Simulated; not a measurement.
# SnPb (model cell, started as NiAs type): the cell at rest

Wanted: the relaxed cell of SnPb (model cell, started as NiAs type).

Method: DFT LDA, scalar-relativistic, plane waves, PAW; PAW set soft_1.

Most raw output is cut from this account.

The structure was built from a prototype and need not be the compound's stable phase.

## Step 1: Set-up

It takes space group P6_3/mmc (No. 194, hexagonal). The conventional cell has a = 4.081 Å, b = 4.081 Å, c = 6.530 Å, α = 90.00°, β = 90.00°, γ = 120.00°. Nearest to Pb lie 6 Sn at 2.87 Å. Sn has 6 Pb at 2.87 Å nearest. Farther neighbours are not listed.

Structure file:

```cif
data_structure
_symmetry_space_group_name_H-M 'P6_3/mmc'
_symmetry_Int_Tables_number 194
_cell_length_a 4.0811
_cell_length_b 4.0811
_cell_length_c 6.5297
_cell_angle_alpha 90.000
_cell_angle_beta 90.000
_cell_angle_gamma 120.000
_cell_volume 94.18
loop_
_atom_site_label
_atom_site_type_symbol
_atom_site_symmetry_multiplicity
_atom_site_Wyckoff_symbol
_atom_site_fract_x
_atom_site_fract_y
_atom_site_fract_z
_atom_site_occupancy
Pb1 Pb 2 a 0.00000 0.00000 0.00000 1
Sn1 Sn 2 c 0.33333 0.66667 0.25000 1
```

## Step 2: A coarse first look

A quick single point on a coarse mesh tells whether the cell has a gap and how far it is from rest, which sets the k mesh and smearing that follow.

Input file input.yaml:

```yaml
crystal:
  lattice:
    - [4.08107, 0.0, 0.0]
    - [-2.04053, 3.53431, 0.0]
    - [0.0, 0.0, 6.52971]
  atoms:
    - { symbol: Pb, position: [0.0, 0.0, 0.0] }
    - { symbol: Pb, position: [0.0, 0.0, 0.5] }
    - { symbol: Sn, position: [0.333333, 0.666667, 0.25] }
    - { symbol: Sn, position: [0.666667, 0.333333, 0.75] }
kpoints:
  mp_grid: { grid: [6, 6, 4] }
hamiltonian:
  xc: lda
  pseudopotentials: { kind: paw, paw: { folder: soft_1 }, xc_functional: pbe }
scf:
  occupations: { method: gaussian, width: 0.1 }
output:
  forces: true
  stress: true
  eigenvalues: true
```

Started as:

```
> dft run input.yaml --threads 4 --pin off --max-ram 10240MiB --backend cpu --events-out ev --progress --plain --runs-dir out
```

Elapsed: 1.1 s, on 4 threads of Arm Neoverse V1, shared host; peak memory 0.41 GiB; 3.9 s of CPU time.

Numbers from this step:

- pressure: 22.25 GPa
- volume per atom: 23.55 Å³
- gap on the k-mesh: 0 eV

The coarse mesh shows no gap and a pressure of 22.3 GPa.

## Step 3: Rough relaxation

The start is far from rest, so a relaxation with loose tolerances brings it close first.

Changes to input.yaml since step 2:

```diff
@@ -21 +21,6 @@
   eigenvalues: true
+relax:
+  adjacent_minimum: "off"
+  f_tol: 0.05
+  max_steps: 80
+  cell: { stress_tol: 0.5 }
```

Wall time 6.4 s (4 threads); peak memory 0.42 GiB.

Step by step:

```csv
step,energy less that of the first step (eV),largest force component (eV/Å),pressure (GPa),volume (Å³)
1,0.0000,0.0000,22.25,94.18
2,-1.1146,0.0000,8.28,106.30
3,-1.4002,0.0000,2.36,115.49
4,-1.4337,0.0000,0.43,119.50
5,-1.4350,0.0000,0.00,120.52
6*,-1.4387,0.0000,0.03,120.52
```

Relaxation steps marked * repeat the geometry before them on a plane-wave basis chosen anew for their cell, so energy and pressure can jump there.

Forces are held to the 24 operations that the run works with; a distortion that breaks them can't arise in this run.

```
conventional cell, symmetrised  before  after   change
                         a (Å)   4.081  4.434   +8.6 %
                         b (Å)   4.081  4.434   +8.6 %
                         c (Å)   6.530  7.078   +8.4 %
              volume (Å³/atom)   23.55  30.13  +28.0 %
```

The relaxed structure:

```xyz
4
Lattice="4.4340 0.0000 0.0000 -2.2170 3.8399 0.0000 0.0000 0.0000 7.0783" Properties=species:S:1:pos:R:3 pbc="T T T"
Pb    0.0000    0.0000    0.0000
Pb    0.0000    0.0000    3.5392
Sn    0.0000    2.5600    1.7696
Sn    2.2170    1.2800    5.3087
```

Numbers from this step:

| Quantity | Value |
| --- | --- |
| pressure | 0.02889 GPa |
| volume per atom | 30.13 Å³ |

In this step the volume went from 23.55 to 30.13 Å³/atom.

## Step 4: Relaxation

The cell and atoms are relaxed, since residual forces and stress would shift the frequencies.

input.yaml, the sections that differ from step 3:

```yaml
crystal:
  lattice:
    - [4.433979448, -3.1364e-06, 0.0]
    - [-2.2169870078, 3.83994041, 0.0]
    - [0.0, 0.0, 7.078312847]
  atoms:
    - { symbol: Pb, position: [0.0, 0.0, 0.0] }
    - { symbol: Pb, position: [0.0, 0.0, 0.5] }
    - { symbol: Sn, position: [0.3333333333, 0.6666666667, 0.25] }
    - { symbol: Sn, position: [0.6666666667, 0.3333333333, 0.75] }
kpoints:
  mp_grid: { grid: [12, 12, 6] }
relax:
  adjacent_minimum: "off"
  f_tol: 0.005
  max_steps: 80
  cell: { stress_tol: 0.05 }
# hamiltonian, scf, output: as in step 3
```

Elapsed: 44 s, on 4 threads; peak memory 0.61 GiB; 2.8 min of CPU time.

Step by step:

```
step  energy less that of the first step (eV)  largest force component (eV/Å)  pressure (GPa)  volume (Å³)
   1                                   0.0000                          0.0000            0.14       120.52
   2                                  -0.0002                          0.0000           -0.08       120.99
   3                                  -0.0004                          0.0000           -0.05       120.85
   4                                  -0.0110                          0.0000            0.77       117.18
   5                                  -0.0350                          0.0000            1.06       115.38
   6                                  -0.0444                          0.0000           -0.21       117.58
   7                                  -0.0454                          0.0000            0.00       117.23
   8                                  -0.0417                          0.0000           -0.34       118.50
   9                                  -0.0456                          0.0000            0.00       117.30
 10*                                  -0.0463                          0.0000            0.02       117.30
```

Relaxation steps marked * repeat the geometry before them on a plane-wave basis chosen anew for their cell, so energy and pressure can jump there. Relaxation step 8 was tried and not accepted.

Forces are held to the 24 operations that the run works with; a distortion that breaks them can't arise in this run.

```csv
cell as run,before,after,change
a (Å),4.434,4.118,-7.1 %
b (Å),4.434,4.118,-7.1 %
c (Å),7.078,7.986,+12.8 %
volume (Å³/atom),30.13,29.32,-2.7 %
```

Numbers from this step:

* pressure: 0.01529 GPa
* volume per atom: 29.32 Å³

In this step the volume went from 30.13 to 29.32 Å³/atom.

## Step 5: Tight relaxation

Phonons need a cell at rest on their own settings, so the relaxation is repeated with tight tolerances on forces and stress, using the mesh and the filling of the phonon run that follows.

input.yaml, the sections that differ from step 4:

```yaml
crystal:
  lattice:
    - [4.1183047491, -2.9131e-06, 0.0]
    - [-2.0591498517, 3.5665579898, 0.0]
    - [0.0, 0.0, 7.9857342856]
  atoms:
    - { symbol: Pb, position: [0.0, 0.0, 0.0] }
    - { symbol: Pb, position: [0.0, 0.0, 0.5] }
    - { symbol: Sn, position: [0.3333333333, 0.6666666667, 0.25] }
    - { symbol: Sn, position: [0.6666666667, 0.3333333333, 0.75] }
scf:
  occupations: { method: methfessel_paxton, width: 0.2 }
relax:
  adjacent_minimum: "off"
  f_tol: 0.001
  max_steps: 60
  cell: { stress_tol: 0.01 }
# kpoints, hamiltonian, output: as in step 4
```

Run time: 19 s. Hardware: 4 threads; peak memory 0.59 GiB.

Relaxation path:

```
step  energy less that of the first step (eV)  largest force component (eV/Å)  pressure (GPa)  volume (Å³)
   1                                   0.0000                          0.0000            0.00       117.30
   2                                  -0.0001                          0.0000            0.01       117.24
   3                                  -0.0002                          0.0000           -0.01       117.22
   4                                  -0.0002                          0.0000            0.01       117.16
  5*                                  -0.0002                          0.0000            0.01       117.16
```

Relaxation steps marked * repeat the geometry before them on a plane-wave basis chosen anew for their cell, so energy and pressure can jump there.

The run keeps the 24 symmetry operations that it works with, so distortions that break them were not tested.

```
conventional cell, symmetrised  before  after  change
                         a (Å)   4.118  4.106  -0.3 %
                         b (Å)   4.118  4.106  -0.3 %
                         c (Å)   7.986  8.024  +0.5 %
              volume (Å³/atom)   29.32  29.29  -0.1 %
```

The relaxed structure:

```xyz
4
Lattice="4.1061 0.0000 0.0000 -2.0531 3.5560 0.0000 0.0000 0.0000 8.0239" Properties=species:S:1:pos:R:3 pbc="T T T"
Pb    0.0000    0.0000    0.0000
Pb    0.0000    0.0000    4.0120
Sn    0.0000    2.3707    2.0060
Sn    2.0531    1.1853    6.0179
```

This step gave:

- pressure: 0.008575 GPa
- volume per atom: 29.29 Å³

The forces vanish by symmetry and the pressure is 0.009 GPa, within the tolerances set. The cell now holds 29.29 Å³/atom.

## Step 6: What came out

| Property | Result |
| --- | --- |
| space group after relaxation (within 0.01 Å) | P6_3/mmc |
| lattice constant a | 4.106 Å |
| lattice constant b | 4.106 Å |
| lattice constant c | 8.024 Å |
| volume per atom | 29.3 Å³ |

**Reading.** The forces vanish by symmetry and the pressure is 0.009 GPa, within the tolerances set. The cell now holds 29.29 Å³/atom. The relaxation keeps the symmetry of its start, so it says nothing on stability against lower symmetry. Spin-orbit coupling is left out, which can matter for the heavy elements here. The PAW files were made for PBE and serve the other functionals too. The starting cell was built on a prototype and not taken from a measurement, so the phase need not exist.

[Logs are printed without paths, hosts, clocks, repeated set-up lines and the standing remarks that a program may print on its own settings, such as how far it seeks lower states.]

[Hosts, paths, dates, database ids (printed as entryN), source tags and the programs' standing remarks are cut or masked in the printed files.]
